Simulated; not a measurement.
Computed results, one entry a study.

**Zr in Al(111), 2x2: scattering by a point defect**

The cell holds 44 atoms: 43 Al and 1 Zr. Its edges and angles: a = 5.725 Å, b = 5.725 Å, c = 25.761 Å, α = 86.8°, β = 93.2°, γ = 120.0°. It derives from Al. Regions: lead, 24 atoms (24 Al); scattering region, 20 atoms (19 Al and 1 Zr). The structure is stacked along c, and the current runs across the ab planes.

| Quantity | Value |
| --- | --- |
| method | plane-wave DFT, PBE, PAW files; ballistic transport by layer matching (Landauer), zero bias; PAW set soft_1 (and 1 further level or step) |
| program | unnamed code |
| settings of one run | cutoff 420 eV, 5×5×1 k-mesh, Fermi-Dirac occupations, smearing width 0.1 eV, face Al(111), defect Zr, site substitutional, lateral cell 2x2, PAW set soft 1 |
| cost | 1 run, 3.5 min in all on 4 threads of AMD EPYC 7R13 (Zen 3), shared host (the runs of this entry) |
| notes | This run has no spin polarisation although its electron count is odd. |
| share of channels that pass, rigid | 0.613 |
| area resistance, rigid | 0.418 fΩ m² |
| resistivity per at.% from the area resistance, times 3/4, rigid | 5.36 µΩ cm |

The plane of defects adds 0.42 fΩ m². Scaled to one atomic per cent that is 7.2 µΩ cm as it stands and 5.4 with the factor 3/4 for isotropic scattering on a spherical Fermi surface; with the reflection in place of the resistance taken as linear in the density it would be 3.3. These are rough estimates of the dilute value, not bounds. One Zr in each 2x2 cell reflects 39 % of the lead's channels.

[Hosts, paths, dates, database ids (printed as entryN), source tags and the programs' standing remarks are cut or masked in the printed files.]
